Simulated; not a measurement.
# The Mo2COS MXene monolayer between two gates

How does the Mo2COS MXene monolayer take up charge from its gate?

Program: an electronic-structure code. Level of theory: plane-wave DFT, PBE-D3(BJ), built-in PAW. Results are calculated unless marked as measured.

### 1. Set-up

The cell holds 5 atoms: 1 S, 2 Mo, 1 C and 1 O. Its edges and angles: a = 3.025 Å, b = 3.025 Å, c = 41.351 Å, α = 90.0°, β = 90.0°, γ = 120.0°. Vacuum lies along c.

### 2. Relaxing the slab

The starting cell is a guess, so the in-plane lattice and the atoms are relaxed first, with the slab cut off from its images along the normal.

input.yaml

```yaml
crystal:
  lattice:
    - [3.024736, 0.0, 0.0]
    - [-1.512368, 2.6194982157, 0.0]
    - [0.0, 0.0, 41.3513579405]
  atoms:
    - { symbol: S, position: [0.3333333333, 0.6666666667, 0.4377123486] }
    - { symbol: Mo, position: [0.6666666667, 0.3333333333, 0.4787837456] }
    - { symbol: C, position: [0.0, 0.0, 0.5076456815] }
    - { symbol: Mo, position: [0.3333333333, 0.6666666667, 0.5365076173] }
    - { symbol: O, position: [0.6666666667, 0.3333333333, 0.5622876514] }
  periodic: [true, true, false]
kpoints:
  mp_grid: { grid: [12, 12, 1] }
hamiltonian:
  xc: pbe
  dispersion: d3bj
scf:
  occupations: { method: fermi_dirac, width: 0.05 }
  convergence: { dr2_threshold: 1.0e-09 }
relax:
  f_tol: 0.004
  max_steps: 90
  cell: {}
output:
  write_potential: true
  write_density: true
  volumetric_format: npy
```

Run with:

```bash
> dft run input.yaml --threads 4 --pin off --max-ram 12288MiB --backend cpu --events-out ev --progress --plain --runs-dir out
```

Numbers of over 12 decimals in the logs are rounded to 6 here.

Log:

```text
Warning: relax.cell: scf.convergence.dr2_threshold = 1e-9 eV is looser than the 2.17804519936e-10 eV advised for a relaxation that steers and ends on the stress (1e-10 eV for each atom of the cell: 5, times the square of relax.cell.stress_2d_tol = 0.05 N/m over 15.2 Å (the atoms' height at the walk's start and 5 Å past either face), 3.300e-2 GPa, over a crystal's default 0.05). What an SCF threshold leaves in a stress goes as its square root, and in the free energy as the threshold itself, and one threshold admits the most on a small cell: [figures from the program's tests cut] Set scf.convergence.dr2_threshold to 2.17804519936e-10 eV or tighter. [rest of the remark cut]
Engine: dft, x86_64-unknown-linux-gnu
Pseudopotentials: kind: paw
Pseudopotential: S, paw, valence charge 6, recommended cutoff 420 eV (normal), S.paw
Pseudopotential: Mo, paw, valence charge 14, recommended cutoff 420 eV (normal), Mo.paw
Pseudopotential: C, paw, valence charge 4, recommended cutoff 420 eV (normal), C.paw
Pseudopotential: O, paw, valence charge 6, recommended cutoff 420 eV (normal), O.paw
Functional definition: PBE
  parameter kappa = 0.804
  parameter beta = 0.066725
  exchange = pbe_x(kappa = kappa, mu = beta*pi^2/3)
  correlation = pbe_c(beta = beta)
Crystal: 5 atoms, lattice volume = 327.639 Å³
Basis set: ecut = 420 eV, 6343 PW (Γ), exchange–correlation on 48×48×576 points (8 copies of the dense FFT grid, shifted against one another)
Bands: 27, of which v1, the nominal top of the filled ones, is band 22 counted from 1 (21 counted from 0)
Symmetry: 6 space group operations
Space group: P3m1 (ITA 156), of the structure as read, at distance tolerance 6.9e-5 Å
k-points: 19 of 144 (time reversal used)
Non-local potential: S, projectors of the file, l = 0: 2, l = 1: 2, l = 2: 2
Non-local potential: Mo, projectors of the file, l = 0: 3, l = 1: 2, l = 2: 2, l = 3: 1
Non-local potential: C, projectors of the file, l = 0: 2, l = 1: 2, l = 2: 1
Non-local potential: O, projectors of the file, l = 0: 2, l = 1: 2, l = 2: 1
PAW form: soft (Blöchl's): semilocal exchange-correlation on the pseudo side does not see the compensation charge
PAW one-centre angular grid: S, 110 points (default); XC on 64 Gauss nodes
PAW one-centre angular grid: Mo, 590 points (default); XC on 64 Gauss nodes
PAW one-centre angular grid: C, 110 points (default); XC on 64 Gauss nodes
PAW one-centre angular grid: O, 110 points (default); XC on 64 Gauss nodes
Initial density: superposition of atomic densities (neutral atoms: chi_scale 0, normalization atom), corrected by the library's trained network
Initial wavefunctions: pseudopotential atomic-orbital guess
Functional: x = pbe(κ = 0.804, μ = 0.219515), c = pbe(β = 0.066725)
SCF iter   1: F=—  HF=-11634.393784 eV  |F-HF|=—  |Δ(HF+E_count)|=         —  Δρ=5.25e-3  dr2=8.65e-1  ethr=1.77e-3  ⟨swp⟩=15.5  Hψ=4324  notcnv=0
preconditioner: auto → LDOS  [metal: Δε(μ)=0.018 eV  Ē_g=8.169 eV  σ=0.050 eV  W_gap=0.09  n_scr=24 (ndim 8)  ℏωp=10.9 eV  f_vac=0.793  D(μ)=3.88/eV (n_scr^D=18)  β→1.0]
SCF iter   2: F=—  HF=-11634.366556 eV  |F-HF|=—  |Δ(HF+E_count)|=   2.72e-2  Δρ=1.96e-3  dr2=1.96e-2  ethr=1.77e-3  ⟨swp⟩=2.0  Hψ=717  notcnv=0
SCF iter   3: F=—  HF=-11634.366683 eV  |F-HF|=—  |Δ(HF+E_count)|=   1.27e-4  Δρ=6.77e-4  dr2=8.04e-3  ethr=4.46e-5  ⟨swp⟩=3.8  Hψ=1401  notcnv=0
SCF iter   4: F=—  HF=-11634.366684 eV  |F-HF|=—  |Δ(HF+E_count)|=   1.12e-6  Δρ=3.57e-4  dr2=1.42e-3  ethr=1.83e-5  ⟨swp⟩=3.3  Hψ=925  notcnv=0
SCF iter   5: F=—  HF=-11634.366624 eV  |F-HF|=—  |Δ(HF+E_count)|=   6.02e-5  Δρ=1.20e-4  dr2=2.53e-4  ethr=3.23e-6  ⟨swp⟩=3.2  Hψ=963  notcnv=0
SCF iter   6: F=—  HF=-11634.366643 eV  |F-HF|=—  |Δ(HF+E_count)|=   1.94e-5  Δρ=2.93e-5  dr2=1.55e-5  ethr=5.75e-7  ⟨swp⟩=2.2  Hψ=758  notcnv=0
SCF iter   7: F=—  HF=-11634.366667 eV  |F-HF|=—  |Δ(HF+E_count)|=   2.38e-5  Δρ=1.10e-5  dr2=5.31e-7  ethr=3.52e-8  ⟨swp⟩=3.1  Hψ=1111  notcnv=0
SCF iter   8: F=—  HF=-11634.366852 eV  |F-HF|=—  |Δ(HF+E_count)|=   1.85e-4  Δρ=3.63e-6  dr2=9.58e-8  ethr=1.21e-9  ⟨swp⟩=3.8  Hψ=1326  notcnv=0
SCF iter   9: F=—  HF=-11634.366853 eV  |F-HF|=—  |Δ(HF+E_count)|=   1.66e-7  Δρ=1.05e-6  dr2=1.36e-8  ethr=2.18e-10  ⟨swp⟩=2.9  Hψ=1041  notcnv=0
SCF iter  10: F=-11634.366853 eV  HF=-11634.366853 eV  |F-HF|=3.21e-8  |Δ(HF+E_count)|=   4.93e-8  Δρ=2.92e-7  dr2=3.44e-10  ethr=2.27e-12  ⟨swp⟩=12.4  Hψ=5601  notcnv=0
SCF 1 converged in 10 iterations: F = -11634.366853 eV  dr2 = 3.44e-10
  greatest PAW one-centre occupation: 0.998 electrons in one spin orbital (limit 2), on the Mo atom at site 1 (counted from 0), in its partial waves of l = 0
relax step   1: F+E_penalty+E_count = -11634.36685272 eV  Δ(F+E_penalty+E_count) = +0.000e0 eV  max|allowed force component| = 1.039e0 eV/Å  Δτ_max = 0.0000 Å  P = +9.137 N/m  Ω = 327.639 Å³  fix = [c, alpha, beta]  reactions: c +0.000 N/m  (10 SCF iters, accepted)
Crystal: 5 atoms, lattice volume = 344.896 Å³
Basis set: ecut = 420 eV, 6691 PW (Γ), exchange–correlation on 48×48×576 points (8 copies of the dense FFT grid, shifted against one another)
Initial density: handed on by an earlier stage of this run
Initial wavefunctions: those handed on with the density
iter 1 solved again at ethr=1.86e-4 eV; its pass at ethr=3.10e-3 eV (dr2=8.16e-2 eV) is discarded
SCF iter   1: F=—  HF=-11634.549847 eV  |F-HF|=—  |Δ(HF+E_count)|=         —  Δρ=4.36e-3  dr2=8.21e-2  ethr=1.86e-4  ⟨swp⟩=2.9  Hψ=5152  notcnv=0
preconditioner: auto → LDOS  [metal: Δε(μ)=0.064 eV  Ē_g=7.867 eV  σ=0.050 eV  W_gap=0.29  n_scr=24 (ndim 8)  ℏωp=10.6 eV  f_vac=0.798  D(μ)=2.57/eV (n_scr^D=14)  β→1.0]
SCF iter   2: F=—  HF=-11634.545373 eV  |F-HF|=—  |Δ(HF+E_count)|=   4.47e-3  Δρ=2.72e-3  dr2=3.43e-2  ethr=1.86e-4  ⟨swp⟩=4.1  Hψ=1331  notcnv=0
SCF iter   3: F=—  HF=-11634.538435 eV  |F-HF|=—  |Δ(HF+E_count)|=   6.94e-3  Δρ=3.97e-4  dr2=8.61e-4  ethr=7.80e-5  ⟨swp⟩=3.1  Hψ=1133  notcnv=0
SCF iter   4: F=—  HF=-11634.538447 eV  |F-HF|=—  |Δ(HF+E_count)|=   1.12e-5  Δρ=9.62e-5  dr2=2.30e-5  ethr=1.96e-6  ⟨swp⟩=3.4  Hψ=1187  notcnv=0
SCF iter   5: F=—  HF=-11634.538439 eV  |F-HF|=—  |Δ(HF+E_count)|=   7.76e-6  Δρ=2.14e-5  dr2=2.15e-6  ethr=5.23e-8  ⟨swp⟩=3.3  Hψ=1255  notcnv=0
SCF iter   6: F=—  HF=-11634.538630 eV  |F-HF|=—  |Δ(HF+E_count)|=   1.91e-4  Δρ=5.63e-6  dr2=1.21e-7  ethr=4.89e-9  ⟨swp⟩=3.4  Hψ=1142  notcnv=0
SCF iter   7: F=—  HF=-11634.538631 eV  |F-HF|=—  |Δ(HF+E_count)|=   6.67e-7  Δρ=1.37e-6  dr2=3.50e-9  ethr=2.75e-10  ⟨swp⟩=3.4  Hψ=1229  notcnv=0
[...]
relax step   4: F+E_penalty+E_count = -11634.58551072 eV  Δ(F+E_penalty+E_count) = -4.688e-2 eV  max|allowed force component| = 2.037e-1 eV/Å  Δτ_max = 0.0460 Å  P = -0.362 N/m  Ω = 351.512 Å³  energy of the carried Pulay correction = -8.088e-3 eV  fix = [c, alpha, beta]  reactions: c -0.000 N/m  (9 SCF iters, accepted)
relax step   5: F+E_penalty+E_count = -11634.58683337 eV  Δ(F+E_penalty+E_count) = -1.323e-3 eV  max|allowed force component| = 5.333e-2 eV/Å  Δτ_max = 0.0195 Å  P = -0.246 N/m  Ω = 352.947 Å³  energy of the carried Pulay correction = -8.556e-3 eV  fix = [c, alpha, beta]  reactions: c -0.000 N/m  (7 SCF iters, accepted)
relax step   6: F+E_penalty+E_count = -11634.58722723 eV  Δ(F+E_penalty+E_count) = -3.939e-4 eV  max|allowed force component| = 1.868e-2 eV/Å  Δτ_max = 0.0035 Å  P = -0.163 N/m  Ω = 352.668 Å³  energy of the carried Pulay correction = -8.465e-3 eV  fix = [c, alpha, beta]  reactions: c -0.000 N/m  (6 SCF iters, accepted)
relax step   7: F+E_penalty+E_count = -11634.58748937 eV  Δ(F+E_penalty+E_count) = -2.621e-4 eV  max|allowed force component| = 1.486e-2 eV/Å  Δτ_max = 0.0034 Å  P = -0.053 N/m  Ω = 352.195 Å³  energy of the carried Pulay correction = -8.311e-3 eV  fix = [c, alpha, beta]  reactions: c -0.000 N/m  (6 SCF iters, accepted)
relax step   8: F+E_penalty+E_count = -11634.58753121 eV  Δ(F+E_penalty+E_count) = -4.184e-5 eV  max|allowed force component| = 4.507e-3 eV/Å  Δτ_max = 0.0006 Å  P = +0.018 N/m  Ω = 352.092 Å³  energy of the carried Pulay correction = -8.277e-3 eV  fix = [c, alpha, beta]  reactions: c +0.000 N/m  (5 SCF iters, accepted)
relax step   9: F+E_penalty+E_count = -11634.58752511 eV  Δ(F+E_penalty+E_count) = +6.101e-6 eV  max|allowed force component| = 1.261e-4 eV/Å  Δτ_max = 0.0002 Å  P = +0.001 N/m  Ω = 352.113 Å³  energy of the carried Pulay correction = -8.284e-3 eV  fix = [c, alpha, beta]  reactions: c +0.000 N/m  (5 SCF iters, accepted)
relax step  10: F+E_penalty+E_count = -11634.60030327 eV  Δ(F+E_penalty+E_count) = -1.278e-2 eV  max|allowed force component| = 1.189e-3 eV/Å  Δτ_max = 0.0000 Å  P = +0.266 N/m  Ω = 352.113 Å³  fix = [c, alpha, beta]  reactions: c +0.000 N/m  stress off target by 2.66e-1 N/m on what of the cell is left free  SCF on the basis re-selected at this cell (its energy is not comparable with the rows above)  (6 SCF iters)
relax step  11: F+E_penalty+E_count = -11634.60022816 eV  Δ(F+E_penalty+E_count) = +7.511e-5 eV  max|allowed force component| = 4.799e-4 eV/Å  Δτ_max = 0.0023 Å  P = +0.015 N/m  Ω = 352.734 Å³  energy of the carried Pulay correction = -2.071e-4 eV  fix = [c, alpha, beta]  reactions: c +0.000 N/m  (6 SCF iters, accepted)
iter 1 solved again at ethr=1.73e-7 eV; its pass at ethr=3.10e-3 eV (dr2=7.62e-5 eV) is discarded
SCF iter   1: F=—  HF=-11634.600097 eV  |F-HF|=—  |Δ(HF+E_count)|=         —  Δρ=1.78e-5  dr2=3.54e-8  ethr=1.73e-7  ⟨swp⟩=7.3  Hψ=7148  notcnv=0
eigensolver tolerance schedule: the retry pair's looser diagonalisation over-reported the residual by 2151.20 of it (diagonalisation noise at 0.14 of the residual, at the tolerance the schedule requests for it); recorded, not acted on — ethr = c·dr2/N_el stays at c = 1.0e-1
preconditioner: auto → LDOS  [metal: Δε(μ)=0.069 eV  Ē_g=7.811 eV  σ=0.050 eV  W_gap=0.31  n_scr=24 (ndim 8)  ℏωp=10.5 eV  f_vac=0.799  D(μ)=2.36/eV (n_scr^D=14)  β→1.0]
SCF iter   2: F=—  HF=-11634.600451 eV  |F-HF|=—  |Δ(HF+E_count)|=   3.53e-4  Δρ=1.77e-6  dr2=8.01e-9  ethr=8.04e-11  ⟨swp⟩=6.1  Hψ=2206  notcnv=0
SCF iter   3: F=—  HF=-11634.600450 eV  |F-HF|=—  |Δ(HF+E_count)|=   6.95e-7  Δρ=7.12e-7  dr2=1.89e-9  ethr=1.82e-11  ⟨swp⟩=3.4  Hψ=1115  notcnv=0
SCF iter   4: F=-11634.600451 eV  HF=-11634.600451 eV  |F-HF|=4.67e-8  |Δ(HF+E_count)|=   6.65e-7  Δρ=1.31e-7  dr2=5.11e-11  ethr=2.27e-12  ⟨swp⟩=17.7  Hψ=5155  notcnv=0
SCF 12 converged in 4 iterations: F = -11634.600451 eV  dr2 = 5.11e-11
relax step  12: F+E_penalty+E_count = -11634.60045055 eV  Δ(F+E_penalty+E_count) = -2.224e-4 eV  max|allowed force component| = 4.905e-4 eV/Å  Δτ_max = 0.0000 Å  P = +0.017 N/m  Ω = 352.734 Å³  fix = [c, alpha, beta]  reactions: c +0.000 N/m  stress off target by 1.65e-2 N/m on what of the cell is left free  SCF on the basis re-selected at this cell (its energy is not comparable with the rows above)  (4 SCF iters)
basis re-selected at this cell: Δ(F+E_penalty+E_count) = -2.224e-4 eV, ΔP = +0.001 N/m vs the last step (what re-selecting the basis moved, of the pressure what is left beyond the Pulay correction that the steps carried, after the strain that the cell walked since its last selection, with what the two solves' SCF thresholds leave and, on support functions, any second-order correction that the steps lacked; it is no m [...]
WARN: The input density's exchange-correlation potential varies sharply where the density is thin. Do not read a vacuum level from v_tot or v_xc, or from such a field of the output density. On a cell that repeats whose density bears no net charge and no dipole along the vacuum's axis use v_es (v_loc + v_h of the components); under efield.dipole_correction with no amplitude use v_es + v_field, which holds any external [...]
SCF converged after 4 iterations
Free energy (F): -11634.600451 eV
Harris-Foulkes:  -11634.600451 eV  (|F-HF|=4.67e-8)
Internal energy: -11634.581240 eV  (E = F + TS)
E sigma→0 (E₀):  -11634.590845 eV
Entropy (-TS):   -0.019210 eV (-3.842 meV/atom)
Fermi energy:    -5.705780 eV
--- Per-component energies (eV) ---
  E_band       = -1116.846278
  E_kinetic    = 1254.138123
  E_local      = -175935.032417  (includes V_loc(G=0)·N_el)
  E_nonlocal   = 386.626123
  E_hartree    = 87105.329549
  E_xc         = -587.005513
  E_vxc        = -700.657980  (∫ρ·V_xc dr)
  E_paw        = -7258.241102  (= ΣΔE_a)
  E_vpaw       = -332.581900  (= ΣTr[D̂ρ^β])
  E_aug_tail   = 0.002461  (compensation charges beyond the density's cutoff)
  E_ewald      = 83401.127401
  E_disp       = -1.525865  (pairwise vdW)
  E_smearing   = -0.019210  (= −TS)
  E_closure    = 0.000000  (closes the sum)
  Σ components = -11634.600451   (vs F -11634.600451, Δ=0.00e0)
--- Forces (eV/Å), atoms counted from 1 ---
  atom   1  S     -0.00000000     0.00000000     0.00048977
  atom   2  Mo     0.00000000    -0.00000000    -0.00038145
  atom   3  C      0.00000000     0.00000000    -0.00011734
  atom   4  Mo     0.00000000     0.00000000     0.00018940
  atom   5  O      0.00000000    -0.00000000    -0.00018378
  max |Σ_I F_I| component: 3.40e-6 eV/Å
--- 2D stress c σ (N/m, compression-positive) ---
        0.016523       0.000000      -0.000000
        0.000000       0.016523       0.000000
       -0.000000       0.000000       0.000000
  P = ½ c Tr σ = 0.0165 N/m
--- Band table (eV; the first three rows and the last of 19) ---
  k-point 0: bands = [... 18 lower, -8.0796, -8.0796, -6.5973, -6.5299, -6.5299, -5.4030, -5.4030, -4.1006, ... 1 higher]
  k-point 1: bands = [... 18 lower, -8.2137, -8.1186, -7.1370, -6.4083, -6.1006, -5.3092, -5.2696, -3.9303, ... 1 higher]
  k-point 2: bands = [... 18 lower, -8.2920, -8.0422, -7.6733, -6.3437, -5.7817, -5.1705, -4.7953, -4.1359, ... 1 higher]
  k-point 18: bands = [... 18 lower, -9.7438, -9.7214, -6.3936, -6.3060, -5.8473, -4.6491, -4.0859, -3.8688, ... 1 higher]
  the weakly bound empty levels are not read free of the cell's end (no_gap_told)
--- Relaxed structure (10 steps of the walk, 9 accepted, 2 SCFs on fresh bases) ---
  F+E_penalty+E_count = -11634.60045055 eV   max|allowed force component| = 4.905e-4 eV/Å   (the final SCF, on the basis selected at the relaxed cell)
  cell:  # Å, volume = 352.7339 Å³
    - [3.138437, 0, 0]
    - [-1.569218, 2.717966, 0]
    - [0, 0, 41.3513579405]
  atoms:
    - { symbol: S, position: [0.333333, 0.666667, 0.440501] }
    - { symbol: Mo, position: [0.666667, 0.333333, 0.480669] }
    - { symbol: C, position: [0, 0, 0.507464] }
    - { symbol: Mo, position: [0.333333, 0.666667, 0.533919] }
    - { symbol: O, position: [0.666667, 0.333333, 0.560385] }
```

It took 70 s on 4 threads of Intel Xeon Platinum 8259CL at 2.50GHz (Skylake/Cascade Lake), shared host; peak memory 0.81 GiB.

This run has no spin polarisation, although Mo can carry a moment.

Step by step:

```csv
step,energy less that of the first step (eV),largest force component (eV/Å),volume (Å³)
1,0.0000,1.0385,327.64
2,-0.1718,1.0794,344.90
3,-0.0489,1.1149,370.61
4,-0.2187,0.2037,351.51
5,-0.2200,0.0533,352.95
6,-0.2204,0.0187,352.67
7,-0.2206,0.0149,352.19
8,-0.2207,0.0045,352.09
9,-0.2207,0.0001,352.11
10*,-0.2334,0.0012,352.11
11,-0.2334,0.0005,352.73
12*,-0.2336,0.0005,352.73
```

Relaxation steps marked * repeat the geometry before them on a plane-wave basis chosen anew for their cell, so energy and pressure can jump there. Relaxation step 3 was tried and not accepted.

Forces are held to the 6 operations that the run works with; a distortion that breaks them can't arise in this run.

```csv
cell as run,before,after,change
a (Å),3.025,3.138,+3.8 %
b (Å),3.025,3.138,+3.8 %
```

The atoms that moved most (Å, along periodic axes as changes of fractional coordinates times the final cell, across vacuum about the mean position):

```csv
atom,dx,dy,dz,length
S1,0.000,0.000,0.115,0.115
Mo4,0.000,0.000,-0.107,0.107
O5,0.000,0.000,-0.079,0.079
Mo2,0.000,0.000,0.078,0.078
C3,0.000,0.000,-0.008,0.008
```

Final coordinates:

```cif
data_structure
_symmetry_space_group_name_H-M 'P 1'
_symmetry_Int_Tables_number 1
_cell_length_a 3.1384
_cell_length_b 3.1384
_cell_length_c 41.3514
_cell_angle_alpha 90.000
_cell_angle_beta 90.000
_cell_angle_gamma 120.000
_cell_volume 352.73
loop_
_atom_site_label
_atom_site_type_symbol
_atom_site_fract_x
_atom_site_fract_y
_atom_site_fract_z
_atom_site_occupancy
S1 S 0.33333 0.66667 0.44050 1
Mo2 Mo 0.66667 0.33333 0.48067 1
C3 C 0.00000 0.00000 0.50746 1
Mo4 Mo 0.33333 0.66667 0.53392 1
O5 O 0.66667 0.33333 0.56038 1
```

Numbers from this step:

```
energy at zero smearing : -11634.5908 eV
```

The lattice constant a goes from 3.025 to 3.138 Å.

(Part 1 of 4 ends here.)

[Logs are printed without paths, hosts, clocks, repeated set-up lines and the standing remarks that a program may print on its own settings, such as how far it seeks lower states.]

[Hosts, paths, dates, database ids (printed as entryN), source tags and the programs' standing remarks are cut or masked in the printed files.]

[Maps of the electrostatic potential energy from the program leave out the sawtooth potential of an applied field or a dipole correction, so their vacuum need not be flat; planar profiles and work functions include it.]
